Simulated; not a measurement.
# Simulated STM of Ir(110)-(3x1)-Au, longbridge site

Wanted: filled- and empty-state images of Ir(110)-(3x1)-Au, longbridge site.

Main program and level: unnamed code; plane-wave DFT, PBE-D3(BJ), built-in PAW, in the first sound run; inputs show where later runs differ.

Most raw output is cut from this account.

## Step 1: The structure

The cell holds 16 atoms: 15 Ir and 1 Au. Cell: a = 3.840 Å, b = 8.146 Å, c = 24.503 Å, α = 90.0°, β = 90.0°, γ = 90.0°. Vacuum lies along c.

## Step 2: Relaxing the slab

The structure is relaxed first, because levels and dipoles at a surface follow the positions of the outer atoms.

File input.yaml:

```yaml
crystal:
  lattice:
    - [3.84, 0.0, 0.0]
    - [0.0, 8.1458701193, 0.0]
    - [0.0, 0.0, 24.5026360633]
  atoms:
    - { symbol: Ir, position: [0.0, 0.0, 0.3469014508] }
    - { symbol: Ir, position: [0.0, 0.33333333, 0.3469014508] }
    - { symbol: Ir, position: [0.0, 0.66666667, 0.3469014508] }
    - { symbol: Ir, position: [0.5, 0.16666667, 0.4023095717] }
    - { symbol: Ir, position: [0.5, 0.5, 0.4023095717] }
    - { symbol: Ir, position: [0.5, 0.83333333, 0.4023095717] }
    - { symbol: Ir, position: [0.0, 0.0, 0.4577176925] }
    - { symbol: Ir, position: [0.0, 0.33333333, 0.4577176925] }
    - { symbol: Ir, position: [0.0, 0.66666667, 0.4577176925] }
    - { symbol: Ir, position: [0.5, 0.16666667, 0.5131258134] }
    - { symbol: Ir, position: [0.5, 0.5, 0.5131258134] }
    - { symbol: Ir, position: [0.5, 0.83333333, 0.5131258134] }
    - { symbol: Ir, position: [0.0, 0.0, 0.5685339342] }
    - { symbol: Ir, position: [0.0, 0.33333333, 0.5685339342] }
    - { symbol: Ir, position: [0.0, 0.66666667, 0.5685339342] }
    - { symbol: Au, position: [0.5, 0.0, 0.6530985492] }
kpoints:
  mp_grid: { grid: [7, 4, 1] }
hamiltonian:
  xc: pbe
  dispersion: d3bj
scf:
  occupations: { method: fermi_dirac, width: 0.1 }
  convergence: { dr2_threshold: 1.0e-08 }
efield:
  axis: 3
  dipole_correction: true
  ramp_position: 0.97
  ramp_width: 0.06
relax:
  f_tol: 0.015
  max_steps: 90
  constraints: [{ sites: [0, 1, 2, 3, 4, 5] }]
output:
  write_potential: true
  write_density: true
  volumetric_format: npy
```

Run with:

```sh
$ dft run input.yaml --threads 4 --pin off --max-ram 6144MiB --backend cpu --events-out ev --progress --plain --runs-dir out
```

Run time: 3.3 min. Hardware: 4 threads of Intel Xeon Platinum 8488C (Sapphire Rapids), shared host; peak memory 3 GiB.

The steps of the relaxation:

```tsv
step	energy less that of the first step (eV)	largest force component (eV/Å)
1	0.0000	1.6024
2	-0.4987	0.9062
3	-0.6330	0.3123
4	-0.6431	0.1187
5	-0.6447	0.0238
6	-0.6447	0.0071
```

The run keeps the 4 symmetry operations that it works with, so distortions that break them were not tested.

The atoms that moved most (Å):

```tsv
atom	dx	dy	dz	length
Au16	0.000	0.000	-0.375	0.375
Ir14	0.000	0.005	-0.144	0.144
Ir15	0.000	-0.005	-0.144	0.144
Ir13	0.000	0.000	-0.092	0.092
Ir11	0.000	0.000	0.090	0.090
Ir8	0.000	0.000	-0.066	0.066
Ir9	0.000	0.000	-0.066	0.066
Ir7	0.000	0.000	-0.061	0.061
```

This step gave:

| Item | Value |
| --- | --- |
| energy at zero smearing | -192175.2366 eV |
| work function, upper face | 4.880 eV |
| work function, lower face | 4.976 eV |
| dipole along the normal | 0.01653 e·Å |
| step between the vacuum levels | -0.09562 eV |

The relaxation took 6 steps and lowered the energy by 0.64 eV; the largest force on the free atoms ends at 0.0071 eV/Å.

The work function of the upper face is 4.88 eV.

## Step 3: Images and spectra

This step: plane-wave DFT, PBE-D3(BJ), built-in PAW; Tersoff-Hamann images.

In the Tersoff-Hamann model the current follows the density of the states between the Fermi level and the bias, at the tip's place. That density is a faint tail, so the mesh is dense, empty bands are added and converged tightly, and narrow windows give the spectrum.

File input.yaml:

```yaml
crystal:
  lattice:
    - [3.84, 0.0, 0.0]
    - [0.0, 8.1458701193, 0.0]
    - [0.0, 0.0, 24.5026360633]
  atoms:
    - { symbol: Ir, position: [0.0, 0.0, 0.3469014508] }
    - { symbol: Ir, position: [0.0, 0.33333333, 0.3469014508] }
    - { symbol: Ir, position: [0.0, 0.66666667, 0.3469014508] }
    - { symbol: Ir, position: [0.5, 0.16666667, 0.4023095717] }
    - { symbol: Ir, position: [0.5, 0.5, 0.4023095717] }
    - { symbol: Ir, position: [0.5, 0.83333333, 0.4023095717] }
    - { symbol: Ir, position: [0.0, 0.0, 0.455235158] }
    - { symbol: Ir, position: [0.0, 0.333363764, 0.455023848] }
    - { symbol: Ir, position: [0.0, 0.666636236, 0.455023848] }
    - { symbol: Ir, position: [0.5, 0.1670539491, 0.5144853071] }
    - { symbol: Ir, position: [0.5, 0.5, 0.516812578] }
    - { symbol: Ir, position: [0.5, 0.8329460509, 0.5144853071] }
    - { symbol: Ir, position: [0.0, 0.0, 0.564759536] }
    - { symbol: Ir, position: [0.0, 0.3338942271, 0.562659131] }
    - { symbol: Ir, position: [0.0, 0.6661057729, 0.562659131] }
    - { symbol: Au, position: [0.5, 0.0, 0.6377849178] }
kpoints:
  mp_grid: { grid: [16, 8, 1] }
hamiltonian:
  xc: pbe
  dispersion: d3bj
scf:
  occupations: { method: fermi_dirac, width: 0.05 }
  convergence: { dr2_threshold: 1.0e-09 }
  n_extra_bands: 31
efield:
  axis: 3
  dipole_correction: true
  ramp_position: 0.97
  ramp_width: 0.06
output:
  band_densities:
    - { e_range: [-0.1, 0] }
    - { e_range: [-0.5, 0] }
    - { e_range: [-1.0, 0] }
    - { e_range: [0, 0.1] }
    - { e_range: [0, 0.5] }
    - { e_range: [0, 1.0] }
    - { e_range: [-2.0, -1.8] }
    - { e_range: [-1.8, -1.6] }
    - { e_range: [-1.6, -1.4] }
    - { e_range: [-1.4, -1.2] }
    - { e_range: [-1.2, -1.0] }
    - { e_range: [-1.0, -0.8] }
    - { e_range: [-0.8, -0.6] }
    - { e_range: [-0.6, -0.4] }
    - { e_range: [-0.4, -0.2] }
    - { e_range: [-0.2, 0.0] }
    - { e_range: [0.0, 0.2] }
    - { e_range: [0.2, 0.4] }
    - { e_range: [0.4, 0.6] }
    - { e_range: [0.6, 0.8] }
    - { e_range: [0.8, 1.0] }
    - { e_range: [1.0, 1.2] }
    - { e_range: [1.2, 1.4] }
    - { e_range: [1.4, 1.6] }
    - { e_range: [1.6, 1.8] }
    - { e_range: [1.8, 2.0] }
  band_residual_tolerance: 0.0001
  dos: { projected: true, e_range: [-5, 4] }
  write_potential: true
  write_density: true
  volumetric_format: npy
```

Elapsed: 5.3 min, on 4 threads; peak memory 5.1 GiB; 21 min of CPU time.

Numbers from this step:

```
energy at zero smearing        : -192175.2468 eV
work function, upper face      : 4.890 eV
work function, lower face      : 4.990 eV
dipole along the normal        : 0.01723 e·Å
decay constant at -0.1 V       : 1.195 Å⁻¹
decay constant at -0.5 V       : 1.210 Å⁻¹
decay constant at -1 V         : 1.229 Å⁻¹
decay constant at +0.1 V       : 1.251 Å⁻¹
decay constant at +0.5 V       : 1.199 Å⁻¹
decay constant at +1 V         : 1.160 Å⁻¹
step between the vacuum levels : -0.09968 eV
```

Tip height over the top atom over a1 and a2. Constant current at the density 3.819e-08 e/Å^3, sample bias +0.1 V.

Values in Å, 12 rows by 16 columns, each cell a mean:
```
5.28 5.28 5.27 5.26 5.25 5.24 5.23 5.23 5.23 5.23 5.24 5.25 5.26 5.27 5.28 5.28
5.19 5.19 5.18 5.17 5.16 5.15 5.14 5.13 5.13 5.14 5.14 5.15 5.17 5.18 5.18 5.19
5.01 5.01 5.00 4.99 4.98 4.97 4.96 4.95 4.95 4.95 4.96 4.97 4.98 5.00 5.00 5.01
4.79 4.79 4.78 4.77 4.75 4.74 4.73 4.72 4.72 4.72 4.73 4.75 4.76 4.77 4.78 4.79
4.55 4.54 4.54 4.52 4.51 4.49 4.48 4.47 4.47 4.47 4.48 4.50 4.51 4.53 4.54 4.55
4.42 4.41 4.40 4.39 4.37 4.36 4.34 4.33 4.33 4.34 4.35 4.36 4.38 4.40 4.41 4.41
4.45 4.45 4.44 4.43 4.41 4.40 4.38 4.37 4.37 4.38 4.39 4.40 4.42 4.43 4.45 4.45
4.64 4.63 4.62 4.61 4.60 4.58 4.57 4.56 4.56 4.56 4.58 4.59 4.60 4.62 4.63 4.63
4.89 4.88 4.88 4.87 4.85 4.84 4.83 4.82 4.82 4.82 4.83 4.84 4.86 4.87 4.88 4.89
5.09 5.09 5.08 5.07 5.06 5.05 5.04 5.03 5.03 5.03 5.04 5.05 5.06 5.07 5.08 5.09
5.24 5.23 5.23 5.22 5.21 5.20 5.19 5.18 5.18 5.18 5.19 5.20 5.21 5.22 5.23 5.24
5.30 5.30 5.29 5.28 5.27 5.26 5.25 5.25 5.24 5.25 5.26 5.26 5.28 5.29 5.29 5.30
```
Columns: a1 from 0 to 0.963; rows upwards: a2 from 0 to 0.967.

Tip height over the top atom over a1 and a2. Constant current at the density 2.654e-07 e/Å^3, sample bias +0.5 V.

Values in Å, 12 rows by 16 columns, each cell a mean:
```
5.29 5.29 5.29 5.29 5.29 5.28 5.28 5.28 5.28 5.28 5.28 5.28 5.29 5.29 5.29 5.29
5.19 5.19 5.19 5.19 5.18 5.18 5.18 5.18 5.18 5.18 5.18 5.18 5.18 5.19 5.19 5.19
4.99 4.99 4.98 4.98 4.98 4.97 4.97 4.97 4.97 4.97 4.97 4.98 4.98 4.98 4.99 4.99
4.73 4.72 4.72 4.72 4.71 4.71 4.70 4.70 4.70 4.70 4.70 4.71 4.71 4.72 4.72 4.73
4.43 4.42 4.42 4.41 4.40 4.39 4.38 4.37 4.37 4.37 4.38 4.39 4.40 4.41 4.42 4.43
4.26 4.26 4.25 4.23 4.22 4.20 4.19 4.18 4.17 4.18 4.19 4.21 4.23 4.24 4.25 4.26
4.31 4.31 4.30 4.28 4.27 4.26 4.24 4.23 4.23 4.24 4.25 4.26 4.28 4.29 4.30 4.31
4.54 4.53 4.53 4.52 4.51 4.50 4.50 4.49 4.49 4.49 4.50 4.51 4.52 4.53 4.53 4.54
4.84 4.84 4.84 4.83 4.83 4.83 4.82 4.82 4.82 4.82 4.82 4.83 4.83 4.84 4.84 4.84
5.08 5.08 5.07 5.07 5.07 5.07 5.06 5.06 5.06 5.06 5.06 5.07 5.07 5.07 5.07 5.08
5.24 5.24 5.24 5.24 5.24 5.23 5.23 5.23 5.23 5.23 5.23 5.23 5.24 5.24 5.24 5.24
5.31 5.31 5.31 5.31 5.30 5.30 5.30 5.30 5.30 5.30 5.30 5.30 5.31 5.31 5.31 5.31
```
Columns: a1 from 0 to 0.963; rows upwards: a2 from 0 to 0.967.

Tip height over the top atom over a1 and a2. Constant current at the density 7.546e-07 e/Å^3, sample bias +1 V.

Ten even steps from '_' (4.09 Å) to '@' (5.35 Å), each cell a mean:
```
@@@@@@@@@@@@@@@@@@@@@@@@@@@@@@@@@@@@@@@@@@@@@@@@@@@@@@
@@@@@@@@@@@@@@@@@@@@@@@@@@@@@@@@@@@@@@@@@@@@@@@@@@@@@@
%%%%%%%%%%%%%%%%%%@@@@@@@@@@@@@@@@@@@@%%%%%%%%%%%%%%%%
%%%%%%%%%%%%%%%%%%%%%%%%%%%%%%%%%%%%%%%%%%%%%%%%%%%%%%
######################################################
++++++++++++++++++++++++++++++++++++++++++++++++++++++
======================================================
::::::::::::::::::::::::::::::::::::::::::::::::::::::
......................................................
______________________________________________________
______________________________________________________
______________________________________________________
......................................................
::::::::::::::::::::::::::::::::::::::::::::::::::::::
----================================================--
++++++++++++++++++++++++++++++++++++++++++++++++++++++
******************************************************
####################%%%%%%%%%%%%%%%%##################
%%%%%%%%%%%%%%%%%%%%%%%%%%%%%%%%%%%%%%%%%%%%%%%%%%%%%%
@@@@@@@@@@@@@@@@@@@@@@@@@@@@@@@@@@@@@@@@@@@@@@@@@@@@@@
@@@@@@@@@@@@@@@@@@@@@@@@@@@@@@@@@@@@@@@@@@@@@@@@@@@@@@
@@@@@@@@@@@@@@@@@@@@@@@@@@@@@@@@@@@@@@@@@@@@@@@@@@@@@@
```
Columns: a1 from 0 to 0.963; rows upwards: a2 from 0 to 0.967.

Tip height over the top atom over a1 and a2. Constant current at the density 4.388e-07 e/Å^3, sample bias -0.5 V.

Values in Å, 12 rows by 16 columns, each cell a mean:
```
5.27 5.27 5.28 5.28 5.29 5.29 5.30 5.30 5.30 5.30 5.30 5.29 5.29 5.28 5.28 5.27
5.17 5.17 5.18 5.18 5.19 5.19 5.19 5.20 5.20 5.20 5.19 5.19 5.18 5.18 5.17 5.17
4.97 4.97 4.97 4.98 4.98 4.99 4.99 4.99 4.99 4.99 4.99 4.98 4.98 4.97 4.97 4.97
4.70 4.70 4.70 4.70 4.71 4.71 4.71 4.71 4.71 4.71 4.71 4.71 4.70 4.70 4.70 4.70
4.36 4.36 4.36 4.36 4.36 4.36 4.35 4.35 4.35 4.35 4.36 4.36 4.36 4.36 4.36 4.36
4.14 4.14 4.13 4.13 4.12 4.12 4.11 4.11 4.11 4.11 4.11 4.12 4.12 4.13 4.13 4.14
4.20 4.20 4.20 4.20 4.19 4.19 4.19 4.18 4.18 4.18 4.19 4.19 4.20 4.20 4.20 4.20
4.49 4.49 4.49 4.49 4.49 4.49 4.49 4.49 4.49 4.49 4.49 4.49 4.49 4.49 4.49 4.49
4.82 4.82 4.82 4.83 4.83 4.83 4.84 4.84 4.84 4.84 4.84 4.83 4.83 4.82 4.82 4.82
5.06 5.06 5.06 5.07 5.07 5.08 5.08 5.08 5.08 5.08 5.08 5.07 5.07 5.06 5.06 5.06
5.22 5.22 5.23 5.23 5.24 5.24 5.25 5.25 5.25 5.25 5.25 5.24 5.24 5.23 5.23 5.22
5.29 5.29 5.30 5.30 5.31 5.31 5.32 5.32 5.32 5.32 5.31 5.31 5.30 5.30 5.29 5.29
```
Columns: a1 from 0 to 0.963; rows upwards: a2 from 0 to 0.967.

Density over a1 and a2. Constant height 5 Å over the top atom, sample bias +0.5 V.

Ten even steps from '_' (0.44 × 1e-7 e/Å³) to '@' (5.87 × 1e-7 e/Å³), each cell a mean:
```
@@@@@@@@@@@@@@@@@@@@@@@@@@@@@@@@@@@@@@@@@@@@@@@@@@@@@@
%%%%%%%%%%%%%%%%%%%%%%%%%%%%%%%%%%%%%%%%%%%%%%%%%%%%%%
######################################################
++++++++++++++++++++++++++++++++++++++++++++++++++++++
==========================----========================
::::::::::::::::::::::::::::::::::::::::::::::::::::::
......................................................
......____________________________________________....
______________________________________________________
______________________________________________________
______________________________________________________
______________________________________________________
______________________________________________________
______________________________________________________
......................................................
::::::::::::::::::::::::::::::::::::::::::::::::::::::
------------------------------------------------------
++++++++++++++++++++++++++++++++++++++++++++++++++++++
******************************************************
%%%%%%%%%%%%%%%%%%%%%%%%%%%%%%%%%%%%%%%%%%%%%%%%%%%%%%
@@@@@@@@@@@@@@@@@@@@@@@@@@@@@@@@@@@@@@@@@@@@@@@@@@@@@@
@@@@@@@@@@@@@@@@@@@@@@@@@@@@@@@@@@@@@@@@@@@@@@@@@@@@@@
```
Columns: a1 from 0 to 0.963; rows upwards: a2 from 0 to 0.967.

The local density of states 4 A over the top atom by energy, zero at the Fermi level; values in e/(Å³ eV):

```tsv
energy (eV)	mean over the cell	over Au (atom 16)	over Ir (atom 13)
-1.90	3.3e-6	1.1e-5	6.1e-6
-1.70	4.0e-6	1.4e-5	6.7e-6
-1.50	7.6e-6	2.4e-5	1.5e-5
-1.30	2.4e-6	7.0e-6	4.1e-6
-1.10	2.2e-6	6.3e-6	4.6e-6
-0.90	2.8e-6	8.0e-6	5.6e-6
-0.70	3.0e-6	8.4e-6	5.9e-6
-0.50	5.8e-6	1.6e-5	1.2e-5
-0.30	1.3e-5	3.9e-5	2.9e-5
-0.10	8.1e-6	2.0e-5	1.9e-5
-0.05	7.7e-6	1.7e-5	1.9e-5
0.05	4.7e-6	1.0e-5	1.2e-5
0.10	3.9e-6	8.8e-6	9.3e-6
0.30	9.4e-6	2.4e-5	2.4e-5
0.50	5.8e-6	1.4e-5	1.2e-5
0.70	1.3e-5	3.8e-5	3.2e-5
0.90	6.5e-6	2.0e-5	1.3e-5
1.10	9.0e-6	2.6e-5	1.8e-5
1.30	5.0e-5	1.5e-4	9.6e-5
1.50	7.2e-5	2.0e-4	1.5e-4
1.70	6.5e-5	1.7e-4	1.2e-4
1.90	3.6e-5	1.0e-4	6.0e-5
```

States from 0 to 0.5 eV. Planar mean of the window's density against height over the top atom:

```tsv
height over the top atom (Å)	planar mean of the window's density (e/Å³)
1.50	9.6e-4
1.75	5.5e-4
2.00	3.2e-4
2.25	1.8e-4
2.50	1.0e-4
2.75	5.7e-5
3.00	3.2e-5
3.25	1.8e-5
3.50	9.9e-6
3.75	5.4e-6
4.00	3.0e-6
4.25	1.6e-6
4.50	8.9e-7
4.75	4.9e-7
5.00	2.7e-7
5.25	1.4e-7
5.50	7.9e-8
5.75	4.3e-8
6.00	2.4e-8
6.25	1.3e-8
6.50	7.1e-9
6.75	3.9e-9
7.00	2.2e-9
```

Projected DOS per atom over height of the atomic layer and energy from the Fermi level. Layers: Ir3 Ir3 Ir3 Ir3 Ir3 Au from below.

Ten even steps from '_' (0.07 states/eV) to '@' (5.26 states/eV), each cell a mean:
```
____________
____________
____________
____________
____________
____________
__........__
::::::::::__
--::::::::__
--::..::::__
--::..::::__
--......::__
--::::..::..
--......::::
--......----
::........**
::::..::::@@
--::::::::##
::::--::::++
..::....::==
..::..::::--
..::..::::..
```
Columns: height of the atomic layer (Å) from 8.5 to 15.6 (not evenly spaced); rows upwards: energy from the Fermi level (eV) from -4.97 to 3.92.

Band density in the cb plane at fractional x = 0.500, with atoms of Ir and Au within 0.2 Å of it.

Ten steps, logarithmic in the rise over the least value, from '0' (0.00 Å⁻³) to '9' (0.10 Å⁻³), each cell a mean:
```
00111123443211234432101454321100000000000000
00001246766522567764200133211000000000000000
00001368888733788886310011110000000000000000
00001369889834898896310000000000000000000000
00001368888733788875310000000000000000000000
00111246666522467753211100000000000000000000
01111113333211234431111100000000000000000000
01111112332111124432111100000000000000000000
00111235665411356653211100000000000000000000
00011257777633688886310000000000000000000000
00001368889734899897410000000000000000000000
00001368888733798897410000000000000000000000
00111246776522567765211000000000000000000000
01111123443211235542111100000000000000000000
01111112332111123321111100000000000000000000
00111124555311345542111100000000000000000000
00111257778623677764211000000000000000000000
00001368889734898886310000000000000000000000
00001369889734798896310011000000000000000000
00001257878623678875310122111000000000000000
00111135555311356643101243221000000000000000
00111112332101123321002565432100000000000000
```
Columns run along c (16.0 Å, from fractional 0.27 to 0.93 of the cell), rows up along b (8.1 Å). Atoms in or near the plane, at fractional coordinates: Ir at (0.40, 0.17), Ir at (0.40, 0.50), Ir at (0.40, 0.83), Ir at (0.51, 0.17), Ir at (0.52, 0.50), Ir at (0.51, 0.83), Au at (0.64, 0.00).

(Continued in part 2 of 2.)

[Logs are printed without paths, hosts, clocks, repeated set-up lines and the standing remarks that a program may print on its own settings, such as how far it seeks lower states.]

[Hosts, paths, dates, database ids (printed as entryN), source tags and the programs' standing remarks are cut or masked in the printed files.]
